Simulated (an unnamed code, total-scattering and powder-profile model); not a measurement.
**What does this PDF say?**

The sample is crystalline MgGaB4. G(r) = 4πr[ρ(r) − ρ₀] is calculated in real space: each pair gives a Gaussian of variance (Ui + Uj)(1 − δ₂/r² + Qbroad²r²) and weight bi bj/⟨b⟩², damped by exp(−(Qdamp r)²/2) and cut at Qmax. Settings: X-ray weights (bi = Z), Uiso Ga 0.0046, Mg 0.0047, B 0.0072 Å², Qmax 25 Å⁻¹, Qdamp 0.03 Å⁻¹, Qbroad 0.01 Å⁻¹, δ₂ 0 Å², r up to 10.0 Å.

r (Å), G (Å⁻²) and a bar:
```
     0.90      -1.22 ##########
     1.00      -1.35 ##########
     1.20      -1.60 ##########
     1.30      -1.78 ##########
     1.40      -1.89 #########
     1.60      -1.88 #########
     1.70      -1.56 ##########
     1.80      -1.63 ##########
     2.00      -2.55 ########
     2.10      -2.75 ########
     2.20      -1.95 #########
     2.40       7.16 #######################
     2.50       6.71 ######################
     2.60       0.72 #############
     2.70      -2.69 ########
     2.90      -0.39 ############
     3.00       7.74 ########################
     3.10       9.26 ##########################
     3.30      -2.20 #########
     3.40      -1.35 ##########
     3.50      -2.27 #########
     3.70      -3.36 #######
     3.80      -0.51 ###########
     3.90       2.34 ################
     4.10      -3.60 #######
     4.20      -5.25 ####
     4.30      -5.52 ####
     4.50       3.18 #################
     4.60       7.25 #######################
     4.70       2.14 ###############
     4.90       3.27 #################
     5.00       4.80 ###################
     5.10       0.17 ############
     5.30       3.54 ##################
     5.40       2.75 ################
     5.50      -1.90 #########
     5.60      -5.25 ####
     5.80      -6.81 ##
     5.90      -6.67 ##
     6.00      -4.04 ######
     6.20       6.69 ######################
     6.30       6.73 ######################
     6.40       1.90 ###############
     6.60       0.07 ############
     6.70      -1.65 ##########
     6.80      -1.79 ##########
     7.00       7.38 #######################
     7.10       2.14 ###############
     7.20      -3.07 ########
     7.40       0.61 #############
     7.50       2.05 ###############
     7.60      -3.11 ########
     7.80      -4.21 ######
     7.90      -1.60 ##########
     8.00       1.57 ###############
     8.20       3.35 #################
     8.30      -4.20 ######
     8.40      -8.13 
     8.50      -6.06 ###
     8.70      11.87 ##############################
     8.80      10.31 ############################
     8.90       0.95 ##############
     9.10       3.98 ##################
     9.20      10.34 ############################
     9.30       4.34 ###################
     9.50      -4.11 ######
     9.60      -4.08 ######
     9.70      -2.01 #########
     9.90      -2.62 ########
    10.00      -5.25 ####
```

**Question.** Assign the peaks at low r and give the coordination.

| maximum (Å) | G (Å⁻²) | heaviest pairs near it |
| --- | --- | --- |
| 2.44 | 8.0 | Ga–B 2.429 Å, 12 per Ga on average; Mg–B 2.489 Å, 12 per Mg on average |
| 3.06 | 10.2 | Ga–Ga 3.064 Å, 6 per Ga on average |
| 3.40 | -1.4 | Ga–Mg 3.415 Å, 2 per Ga on average |
| 3.92 | 2.4 | Ga–B 3.909 Å, 12 per Ga on average; Mg–B 3.947 Å, 12 per Mg on average |

Weights bi bj/⟨b⟩² an atom pair: Ga–Ga 8.72, Ga–Mg 3.37, Ga–B 1.41, Mg–Mg 1.31, Mg–B 0.54, B–B 0.23.

Further pairs under 3.3 Å, not among the heaviest above: B–B 1.769 Å, 3 per B; Mg–Mg 3.064 Å, 6 per Mg; B–B 3.064 Å, 6 per B.

Below the shortest distance G follows −4πρ₀r with ρ₀ = 0.1081 Å⁻³, a slope of -1.358 Å⁻³. The cut at Qmax adds ripples of period 2π/Qmax = 0.25 Å.

The structure:

Space group P6/mmm (no. 191), a = 3.0637 Å, c = 6.8306 Å.

```
site  atom    x    y       z
  1a    Ga    0    0       0
  1b    Mg    0    0     1/2
  4h     B  2/3  1/3  0.7564
```

The structure is made up (other elements in a known structure type) and was relaxed with DFT (PBEsol) in that symmetry; it need not be stable.

Measured cost: 7.8 s on 4 threads of Arm Neoverse V1, shared host (unnamed code, cell relaxation, PBEsol, MgGaB4, 6 atoms, k-mesh 10×10×4, cutoff 420 eV).

[Logs are printed without paths, hosts, clocks, repeated set-up lines and the standing remarks that a program may print on its own settings, such as how far it seeks lower states.]

[A formula made up here can match a known compound.]
